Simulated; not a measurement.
## CO on Sr(100): change of the work function

How does CO on the top site change the work function of Sr(100) as the layer fills?

Program: an electronic-structure code. Level of theory: plane-wave DFT, PBE, built-in PAW, in the first sound run; inputs show where later runs differ. Results are calculated unless marked as measured.

## 1. The starting structure

The cell holds 4 atoms: 4 Sr. Its edges and angles: a = 4.299 Å, b = 4.299 Å, c = 27.120 Å, α = 90.0°, β = 90.0°, γ = 90.0°. Vacuum lies along c.

## 2. The clean slab

The bare slab comes first, as the zero from which every change is counted. The two lowest layers are held at bulk places and the upper ones relax. The dipole correction removes the false field that a one-sided slab makes across the periodic vacuum, so each face gets a flat vacuum level of its own.

File input.yaml:

```yaml
crystal:
  lattice:
    - [4.2992092296, 0.0, 0.0]
    - [0.0, 4.2992092296, 0.0]
    - [0.0, 0.0, 27.12]
  atoms:
    - { symbol: Sr, position: [0.5, 0.5, 0.3318584071] }
    - { symbol: Sr, position: [0.0, 0.0, 0.4439528024] }
    - { symbol: Sr, position: [0.5, 0.5, 0.5560471976] }
    - { symbol: Sr, position: [0.0, 0.0, 0.6681415929] }
kpoints:
  mp_grid: { grid: [7, 7, 1] }
hamiltonian:
  xc: pbe
scf:
  occupations: { method: fermi_dirac, width: 0.1 }
  convergence: { dr2_threshold: 1.0e-08 }
efield:
  axis: 3
  dipole_correction: true
  ramp_position: 0.97
  ramp_width: 0.06
relax:
  f_tol: 0.02
  max_steps: 60
  constraints: [{ sites: [0, 1] }]
output:
  write_potential: true
  write_density: true
  volumetric_format: npy
```

Command:

```bash
$ dft run input.yaml --threads 4 --pin off --max-ram 12288MiB --backend cpu --events-out ev --progress --plain --runs-dir out
```

Numbers of over 12 decimals in the logs are rounded to 6 here.

Output:

```text
Engine: dft, aarch64-unknown-linux-gnu
Pseudopotentials: kind: paw
Pseudopotential: Sr, paw, valence charge 10, recommended cutoff 420 eV (normal), Sr.paw
Functional definition: PBE
  parameter kappa = 0.804
  parameter beta = 0.066725
  exchange = pbe_x(kappa = kappa, mu = beta*pi^2/3)
  correlation = pbe_c(beta = beta)
Crystal: 4 atoms, lattice volume = 501.264 Å³
Basis set: ecut = 420 eV, 9763 PW (Γ), exchange–correlation on 60×60×384 points (8 copies of the dense FFT grid, shifted against one another)
Bands: 24, of which v1, the nominal top of the filled ones, is band 20 counted from 1 (19 counted from 0)
Symmetry: 8 space group operations
k-points: 10 of 49
Non-local potential: Sr, projectors of the file, l = 0: 3, l = 1: 2, l = 2: 2
PAW form: soft (Blöchl's): semilocal exchange-correlation on the pseudo side does not see the compensation charge
PAW one-centre angular grid: Sr, 110 points (default); XC on 64 Gauss nodes
Initial density: superposition of atomic densities (neutral atoms: chi_scale 0, normalization atom), corrected by the library's trained network
Initial wavefunctions: pseudopotential atomic-orbital guess
Functional: x = pbe(κ = 0.804, μ = 0.219515), c = pbe(β = 0.066725)
SCF iter   1: F=—  HF=-14176.234836 eV  |F-HF|=—  |Δ(HF+E_count)|=         —  Δρ=2.56e-3  dr2=1.24e0  ethr=1.77e-3  p=0.000 e·Å  D=3.62e-14 V/Å  ΔV_dip=-0.00 eV  dr2_dipole=6.29e-11  V_vac-E_F(+/−)=2.34/2.34 eV  ⟨swp⟩=14.4  Hψ=3684  notcnv=0
efield: sawtooth ramp at fractional position 0.9700 (set: `efield.ramp_position`, or a place that a band, a saddle search or an elastic batch's reference lends), width 0.0600; the density the first Hamiltonian is built on has a dipole p = 0.000 e·Å; the dipole correction subtracts the counter field D = 3.62e-14 V/Å, which shifts the + side's vacuum level by -0.00 eV against the − side's; the planar-averaged density in the ramp window peaks in size at 9.4e-7 e/Å³
automatic band count: the SCF goes on with 28 bands, as 24 were too few: the levels above may hold too much charge
preconditioner: auto → LDOS  [metal: Δε(μ)=0.047 eV  Ē_g=2.119 eV  σ=0.100 eV  W_gap=0.12  n_scr=50 (ndim 8)  ℏωp=4.7 eV  f_vac=0.474  D(μ)=5.53/eV (n_scr^D=12)  β→1.0]
SCF iter   2: F=—  HF=-14176.170574 eV  |F-HF|=—  |Δ(HF+E_count)|=   6.43e-2  Δρ=9.46e-4  dr2=1.38e-2  ethr=1.77e-3  p=-0.000 e·Å  D=-1.01e-4 V/Å  ΔV_dip=0.00 eV  dr2_dipole=3.47e-5  V_vac-E_F(+/−)=2.60/2.60 eV  ⟨swp⟩=3.1  Hψ=410  notcnv=0
SCF iter   3: F=—  HF=-14176.172238 eV  |F-HF|=—  |Δ(HF+E_count)|=   1.66e-3  Δρ=4.96e-4  dr2=6.15e-3  ethr=3.46e-5  p=-0.000 e·Å  D=-4.35e-5 V/Å  ΔV_dip=0.00 eV  dr2_dipole=1.87e-5  V_vac-E_F(+/−)=2.57/2.57 eV  ⟨swp⟩=2.0  Hψ=470  notcnv=0
SCF iter   4: F=—  HF=-14176.171901 eV  |F-HF|=—  |Δ(HF+E_count)|=   3.36e-4  Δρ=1.18e-4  dr2=1.08e-3  ethr=1.54e-5  p=0.000 e·Å  D=2.28e-5 V/Å  ΔV_dip=-0.00 eV  dr2_dipole=4.82e-6  V_vac-E_F(+/−)=2.56/2.56 eV  ⟨swp⟩=1.0  Hψ=280  notcnv=0
SCF iter   5: F=—  HF=-14176.171908 eV  |F-HF|=—  |Δ(HF+E_count)|=   6.42e-6  Δρ=3.76e-5  dr2=3.90e-5  ethr=2.70e-6  p=0.000 e·Å  D=3.08e-5 V/Å  ΔV_dip=-0.00 eV  dr2_dipole=1.63e-7  V_vac-E_F(+/−)=2.56/2.56 eV  ⟨swp⟩=1.3  Hψ=285  notcnv=0
SCF iter   6: F=—  HF=-14176.171865 eV  |F-HF|=—  |Δ(HF+E_count)|=   4.24e-5  Δρ=1.84e-5  dr2=3.59e-6  ethr=9.75e-8  p=0.000 e·Å  D=1.30e-5 V/Å  ΔV_dip=-0.00 eV  dr2_dipole=1.92e-8  V_vac-E_F(+/−)=2.56/2.56 eV  ⟨swp⟩=2.3  Hψ=440  notcnv=0
SCF iter   7: F=—  HF=-14176.171932 eV  |F-HF|=—  |Δ(HF+E_count)|=   6.64e-5  Δρ=5.24e-6  dr2=4.68e-7  ethr=8.98e-9  p=0.000 e·Å  D=7.41e-6 V/Å  ΔV_dip=-0.00 eV  dr2_dipole=1.02e-8  V_vac-E_F(+/−)=2.56/2.56 eV  ⟨swp⟩=2.2  Hψ=427  notcnv=0
SCF iter   8: F=—  HF=-14176.171932 eV  |F-HF|=—  |Δ(HF+E_count)|=   5.62e-8  Δρ=2.16e-6  dr2=5.94e-8  ethr=1.17e-9  p=0.000 e·Å  D=1.94e-6 V/Å  ΔV_dip=-0.00 eV  dr2_dipole=2.15e-9  V_vac-E_F(+/−)=2.56/2.56 eV  ⟨swp⟩=2.0  Hψ=446  notcnv=0
SCF iter   9: F=-14176.171932 eV  HF=-14176.171932 eV  |F-HF|=3.39e-9  |Δ(HF+E_count)|=   3.00e-9  Δρ=5.15e-7  dr2=5.60e-9  ethr=2.50e-11  p=0.000 e·Å  D=7.60e-7 V/Å  ΔV_dip=-0.00 eV  dr2_dipole=4.07e-10  V_vac-E_F(+/−)=2.56/2.56 eV  ⟨swp⟩=10.2  Hψ=2004  notcnv=0
SCF 1 converged in 9 iterations: F = -14176.171932 eV  dr2 = 5.60e-9
  greatest PAW one-centre occupation: 0.988 electrons in one spin orbital (limit 2), on the Sr atom at site 0 (counted from 0), in its partial waves of l = 0
relax step   1: F+E_penalty+E_count = -14176.17193184 eV  Δ(F+E_penalty+E_count) = +0.000e0 eV  max|allowed force component| = 7.501e-2 eV/Å  Δτ_max = 0.0000 Å  (9 SCF iters, accepted)
Bands: 28, of which v1, the nominal top of the filled ones, is band 20 counted from 1 (19 counted from 0)
Initial density: handed on by an earlier stage of this run
Initial wavefunctions: those handed on with the density
iter 1 solved again at ethr=1.41e-5 eV; its pass at ethr=3.10e-3 eV (dr2=5.64e-3 eV) is discarded
SCF iter   1: F=—  HF=-14176.174615 eV  |F-HF|=—  |Δ(HF+E_count)|=         —  Δρ=3.15e-4  dr2=5.28e-3  ethr=1.41e-5  p=0.000 e·Å  D=7.56e-7 V/Å  ΔV_dip=-0.00 eV  dr2_dipole=2.03e-4  V_vac-E_F(+/−)=2.57/2.57 eV  ⟨swp⟩=2.9  Hψ=1003  notcnv=0
efield: sawtooth ramp at fractional position 0.9700 (set: `efield.ramp_position`, or a place that a band, a saddle search or an elastic batch's reference lends), width 0.0600; the density the first Hamiltonian is built on has a dipole p = 0.000 e·Å; the dipole correction subtracts the counter field D = 7.56e-7 V/Å, which shifts the + side's vacuum level by -0.00 eV against the − side's; the planar-averaged density in the ramp window peaks in size at 6.6e-7 e/Å³
preconditioner: auto → LDOS  [metal: Δε(μ)=0.102 eV  Ē_g=2.163 eV  σ=0.100 eV  W_gap=0.25  n_scr=50 (ndim 8)  ℏωp=4.7 eV  f_vac=0.474  D(μ)=5.07/eV (n_scr^D=10)  β→1.0]
SCF iter   2: F=—  HF=-14176.174260 eV  |F-HF|=—  |Δ(HF+E_count)|=   3.55e-4  Δρ=1.06e-4  dr2=4.82e-4  ethr=1.32e-5  p=0.003 e·Å  D=1.17e-3 V/Å  ΔV_dip=-0.03 eV  dr2_dipole=1.77e-4  V_vac-E_F(+/−)=2.53/2.56 eV  ⟨swp⟩=1.3  Hψ=285  notcnv=0
SCF iter   3: F=—  HF=-14176.174232 eV  |F-HF|=—  |Δ(HF+E_count)|=   2.78e-5  Δρ=3.75e-5  dr2=3.01e-5  ethr=1.20e-6  p=0.001 e·Å  D=4.21e-4 V/Å  ΔV_dip=-0.01 eV  dr2_dipole=5.65e-7  V_vac-E_F(+/−)=2.55/2.56 eV  ⟨swp⟩=2.1  Hψ=380  notcnv=0
SCF iter   4: F=—  HF=-14176.174190 eV  |F-HF|=—  |Δ(HF+E_count)|=   4.22e-5  Δρ=1.97e-5  dr2=5.62e-6  ethr=7.51e-8  p=0.001 e·Å  D=2.53e-4 V/Å  ΔV_dip=-0.01 eV  dr2_dipole=6.47e-7  V_vac-E_F(+/−)=2.56/2.56 eV  ⟨swp⟩=2.0  Hψ=462  notcnv=0
SCF iter   5: F=—  HF=-14176.174253 eV  |F-HF|=—  |Δ(HF+E_count)|=   6.29e-5  Δρ=5.23e-6  dr2=1.06e-6  ethr=1.41e-8  p=0.001 e·Å  D=2.08e-4 V/Å  ΔV_dip=-0.01 eV  dr2_dipole=3.41e-7  V_vac-E_F(+/−)=2.56/2.56 eV  ⟨swp⟩=2.0  Hψ=344  notcnv=0
SCF iter   6: F=—  HF=-14176.174253 eV  |F-HF|=—  |Δ(HF+E_count)|=   9.47e-8  Δρ=1.92e-6  dr2=3.43e-8  ethr=2.65e-9  p=0.001 e·Å  D=1.86e-4 V/Å  ΔV_dip=-0.01 eV  dr2_dipole=5.18e-10  V_vac-E_F(+/−)=2.56/2.56 eV  ⟨swp⟩=1.9  Hψ=310  notcnv=0
SCF iter   7: F=-14176.174253 eV  HF=-14176.174253 eV  |F-HF|=6.53e-10  |Δ(HF+E_count)|=   9.56e-9  Δρ=5.36e-7  dr2=1.94e-9  ethr=2.50e-11  p=0.000 e·Å  D=1.80e-4 V/Å  ΔV_dip=-0.00 eV  dr2_dipole=1.46e-10  V_vac-E_F(+/−)=2.56/2.56 eV  ⟨swp⟩=10.8  Hψ=2048  notcnv=0
SCF 2 converged in 7 iterations: F = -14176.174253 eV  dr2 = 1.94e-9
  greatest PAW one-centre occupation: 0.988 electrons in one spin orbital (limit 2), on the Sr atom at site 3 (counted from 0), in its partial waves of l = 0
relax step   2: F+E_penalty+E_count = -14176.17425281 eV  Δ(F+E_penalty+E_count) = -2.321e-3 eV  max|allowed force component| = 4.859e-2 eV/Å  Δτ_max = 0.0451 Å  (7 SCF iters, accepted)
SCF iter   1: F=—  HF=-14176.176278 eV  |F-HF|=—  |Δ(HF+E_count)|=         —  Δρ=6.04e-4  dr2=2.48e-2  ethr=5.29e-4  p=0.000 e·Å  D=1.80e-4 V/Å  ΔV_dip=-0.00 eV  dr2_dipole=6.07e-3  V_vac-E_F(+/−)=2.57/2.57 eV  ⟨swp⟩=6.4  Hψ=850  notcnv=0
efield: sawtooth ramp at fractional position 0.9700 (set: `efield.ramp_position`, or a place that a band, a saddle search or an elastic batch's reference lends), width 0.0600; the density the first Hamiltonian is built on has a dipole p = 0.000 e·Å; the dipole correction subtracts the counter field D = 1.80e-4 V/Å, which shifts the + side's vacuum level by -0.00 eV against the − side's; the planar-averaged density in the ramp window peaks in size at 6.6e-7 e/Å³
preconditioner: auto → LDOS  [metal: Δε(μ)=0.101 eV  Ē_g=2.171 eV  σ=0.100 eV  W_gap=0.25  n_scr=50 (ndim 8)  ℏωp=4.7 eV  f_vac=0.478  D(μ)=5.12/eV (n_scr^D=10)  β→1.0]
SCF iter   2: F=—  HF=-14176.176040 eV  |F-HF|=—  |Δ(HF+E_count)|=   2.38e-4  Δρ=2.28e-4  dr2=8.82e-3  ethr=6.19e-5  p=0.007 e·Å  D=2.54e-3 V/Å  ΔV_dip=-0.07 eV  dr2_dipole=5.35e-3  V_vac-E_F(+/−)=2.50/2.57 eV  ⟨swp⟩=1.8  Hψ=377  notcnv=0
SCF iter   3: F=—  HF=-14176.175859 eV  |F-HF|=—  |Δ(HF+E_count)|=   1.80e-4  Δρ=8.94e-5  dr2=7.86e-4  ethr=2.20e-5  p=0.003 e·Å  D=1.11e-3 V/Å  ΔV_dip=-0.03 eV  dr2_dipole=3.17e-4  V_vac-E_F(+/−)=2.54/2.57 eV  ⟨swp⟩=1.0  Hψ=280  notcnv=0
SCF iter   4: F=—  HF=-14176.175883 eV  |F-HF|=—  |Δ(HF+E_count)|=   2.40e-5  Δρ=5.38e-5  dr2=1.99e-4  ethr=1.96e-6  p=0.002 e·Å  D=6.16e-4 V/Å  ΔV_dip=-0.02 eV  dr2_dipole=5.60e-5  V_vac-E_F(+/−)=2.55/2.57 eV  ⟨swp⟩=2.0  Hψ=300  notcnv=0
SCF iter   5: F=—  HF=-14176.175878 eV  |F-HF|=—  |Δ(HF+E_count)|=   5.05e-6  Δρ=1.94e-5  dr2=4.93e-5  ethr=4.96e-7  p=0.002 e·Å  D=5.60e-4 V/Å  ΔV_dip=-0.02 eV  dr2_dipole=2.02e-5  V_vac-E_F(+/−)=2.55/2.57 eV  ⟨swp⟩=1.0  Hψ=280  notcnv=0
SCF iter   6: F=—  HF=-14176.175840 eV  |F-HF|=—  |Δ(HF+E_count)|=   3.80e-5  Δρ=5.29e-6  dr2=1.24e-6  ethr=1.23e-7  p=0.001 e·Å  D=5.24e-4 V/Å  ΔV_dip=-0.01 eV  dr2_dipole=3.82e-7  V_vac-E_F(+/−)=2.55/2.57 eV  ⟨swp⟩=1.0  Hψ=280  notcnv=0
SCF iter   7: F=—  HF=-14176.175911 eV  |F-HF|=—  |Δ(HF+E_count)|=   7.08e-5  Δρ=2.08e-6  dr2=3.03e-8  ethr=3.10e-9  p=0.001 e·Å  D=5.13e-4 V/Å  ΔV_dip=-0.01 eV  dr2_dipole=2.26e-11  V_vac-E_F(+/−)=2.55/2.57 eV  ⟨swp⟩=2.4  Hψ=476  notcnv=0
SCF iter   8: F=-14176.175911 eV  HF=-14176.175911 eV  |F-HF|=6.93e-10  |Δ(HF+E_count)|=   6.60e-9  Δρ=4.32e-7  dr2=1.65e-9  ethr=2.50e-11  p=0.001 e·Å  D=5.09e-4 V/Å  ΔV_dip=-0.01 eV  dr2_dipole=3.93e-10  V_vac-E_F(+/−)=2.55/2.57 eV  ⟨swp⟩=10.3  Hψ=2036  notcnv=0
SCF 3 converged in 8 iterations: F = -14176.175911 eV  dr2 = 1.65e-9
relax step   3: F+E_penalty+E_count = -14176.17591081 eV  Δ(F+E_penalty+E_count) = -1.658e-3 eV  max|allowed force component| = 2.529e-3 eV/Å  Δτ_max = 0.0891 Å  (8 SCF iters, accepted)
NSCF: frozen V_eff on 10 k-points
the band table was solved once a step of the walk had ended and its energy, with any forces and stress, was formed, with the checks that follow a solve (1700 applications of the Hamiltonian). They found nothing against the state; the energy, forces and stress were not computed again (output.eigenvalues in the input reference)
WARN: The output density's exchange-correlation potential varies sharply where the density is thin. Do not read a vacuum level from v_tot or v_xc, or from such a field of the output density. On a cell that repeats whose density bears no net charge and no dipole along the vacuum's axis use v_es (v_loc + v_h of the components); under efield.dipole_correction with no amplitude use v_es + v_field, which holds any externa [...]
SCF converged after 8 iterations
Free energy (F): -14176.175911 eV
Harris-Foulkes:  -14176.175911 eV  (|F-HF|=6.93e-10)
Internal energy: -14176.006467 eV  (E = F + TS)
E sigma→0 (E₀):  -14176.091189 eV
Entropy (-TS):   -0.169443 eV (-42.361 meV/atom)
Fermi energy:    0.877926 eV
Dipole field:    D = 0.000493 V/Å  (p = 0.001364 e·Å, saw-weighted, corrected)
Work function:   Φ+ = 2.5535 eV   Φ− = 2.5668 eV
Levels:          The Fermi level and band energies are counted from a zero that moves with the ramp; work functions are not
--- Per-component energies (eV) ---
  E_band       = -719.343912
  E_kinetic    = 963.119244
  E_local      = -14517.152903  (includes V_loc(G=0)·N_el)
  E_nonlocal   = 811.705243
  E_hartree    = 6410.343187
  E_xc         = -683.293744
  E_vxc        = -634.820341  (∫ρ·V_xc dr)
  E_paw        = -10778.881279  (= ΣΔE_a)
  E_vpaw       = -162.882157  (= ΣTr[D̂ρ^β])
  E_aug_tail   = -0.000005  (compensation charges beyond the density's cutoff)
  E_efield     = 0.000000  (sawtooth field / dipole correction)
  E_vefield    = 0.000840  (∫n·V_field dr)
  E_ewald      = 3618.153788
  E_smearing   = -0.169443  (= −TS)
  E_closure    = 0.000000  (closes the sum)
  Σ components = -14176.175911   (vs F -14176.175911, Δ=0.00e0)
--- Forces (eV/Å), atoms counted from 1 ---
  atom   1  Sr     0.00000000     0.00000000     0.07586787
  atom   2  Sr     0.00000000     0.00000000    -0.07612031
  atom   3  Sr     0.00000000     0.00000000    -0.00227010
  atom   4  Sr    -0.00000000     0.00000000     0.00252908
  max |Σ_I F_I| component: 6.53e-6 eV/Å
--- Band table (eV; the first three rows and the last of 10) ---
  k-point 0: bands = [... 16 lower, -2.5198, -1.9522, -1.0394, -0.1133, 1.3219, 1.3460, 1.3865, 1.5905, ... 4 higher]
  k-point 1: bands = [... 16 lower, -2.3107, -1.7553, -0.8555, 0.0661, 1.3130, 1.4119, 1.4827, 1.5769, ... 4 higher]
  k-point 2: bands = [... 16 lower, -1.7206, -1.2143, -0.3814, 0.5068, 1.0167, 1.3097, 1.5244, 1.7080, ... 4 higher]
  k-point 9: bands = [... 16 lower, 0.2289, 0.5402, 0.6610, 0.9108, 1.2522, 1.3436, 1.4278, 1.4382, ... 4 higher]
--- Relaxed structure (3 steps of the walk, 3 accepted, 0 SCFs on fresh bases) ---
  F+E_penalty+E_count = -14176.17591081 eV   max|allowed force component| = 2.529e-3 eV/Å
  atoms:
    - { symbol: Sr, position: [0.5, 0.5, 0.331858] }
    - { symbol: Sr, position: [0.0, 0.0, 0.443953] }
    - { symbol: Sr, position: [0.5, 0.5, 0.554717] }
    - { symbol: Sr, position: [0, 0.0, 0.663192] }
```

It took 10 s on 4 threads of Arm Neoverse V1, shared host; peak memory 0.7 GiB.

Relaxation path:

| step | energy less that of the first step (eV) | largest force component (eV/Å) |
| --- | --- | --- |
| 1 | 0.0000 | 0.0750 |
| 2 | -0.0023 | 0.0486 |
| 3 | -0.0040 | 0.0025 |

Forces are held to the 8 operations that the run works with; a distortion that breaks them can't arise in this run.

The atoms that moved most (Å):

| atom | dx | dy | dz | length |
| --- | --- | --- | --- | --- |
| Sr4 | 0.000 | 0.000 | -0.134 | 0.134 |
| Sr3 | 0.000 | 0.000 | -0.036 | 0.036 |

Final coordinates:

```xyz
4
Lattice="4.2992 0.0000 0.0000 0.0000 4.2992 0.0000 0.0000 0.0000 27.1200" Properties=species:S:1:pos:R:3
Sr    2.1496    2.1496    9.0000
Sr    0.0000    0.0000   12.0400
Sr    2.1496    2.1496   15.0439
Sr    0.0000    0.0000   17.9858
```

This step gave:

| Property | Result |
| --- | --- |
| energy at zero smearing | -14176.0912 eV |
| work function, upper face | 2.553 eV |
| dipole along the normal | 0.001364 e·Å |

Running mean over 3.04 Å of the planar mean; the ramp of the sawtooth is left out. Table of electron's electrostatic potential energy less the Fermi level by z:

z (Å), electron's electrostatic potential energy less the Fermi level (eV) and a bar from the least value:
```
      3.5       2.56 ##############################
      4.0       2.56 ##############################
      4.5       2.55 ##############################
      5.0       2.51 ##############################
      5.5       2.43 #############################
      6.0       2.26 #############################
      6.5       1.87 ###########################
      7.0       0.91 #######################
      7.5      -1.19 ##############
      8.0      -3.17 #####
      8.5      -3.94 ##
      9.0      -4.12 #
      9.5      -4.10 #
     10.0      -4.01 ##
     10.5      -3.94 ##
     11.0      -3.89 ##
     11.5      -3.87 ##
     12.0      -3.88 ##
     12.5      -3.92 ##
     13.0      -3.99 ##
     13.5      -4.07 #
     14.0      -4.00 ##
     14.5      -3.91 ##
     15.0      -3.90 ##
     15.5      -3.95 ##
     16.0      -4.15 #
     16.5      -4.40 
     17.0      -4.29 
     17.5      -4.18 #
     18.0      -4.14 #
     18.5      -3.92 ##
     19.0      -3.12 ######
     19.5      -1.12 ##############
     20.0       0.95 #######################
     20.5       1.87 ###########################
     21.0       2.25 #############################
     21.5       2.42 #############################
     22.0       2.50 ##############################
     22.5       2.53 ##############################
     23.0       2.54 ##############################
     23.5       2.55 ##############################
     24.0       2.55 ##############################
```

The relaxation took 3 steps and lowered the energy by 0.0040 eV; the largest force on the free atoms ends at 0.0025 eV/Å.

The work function of the upper face is 2.55 eV.

(Part 1 of 5 ends here.)

[Logs are printed without paths, hosts, clocks, repeated set-up lines and the standing remarks that a program may print on its own settings, such as how far it seeks lower states.]

[Hosts, paths, dates, database ids (printed as entryN), source tags and the programs' standing remarks are cut or masked in the printed files.]

[Maps of the electrostatic potential energy from the program leave out the sawtooth potential of an applied field or a dipole correction, so their vacuum need not be flat; planar profiles and work functions include it.]
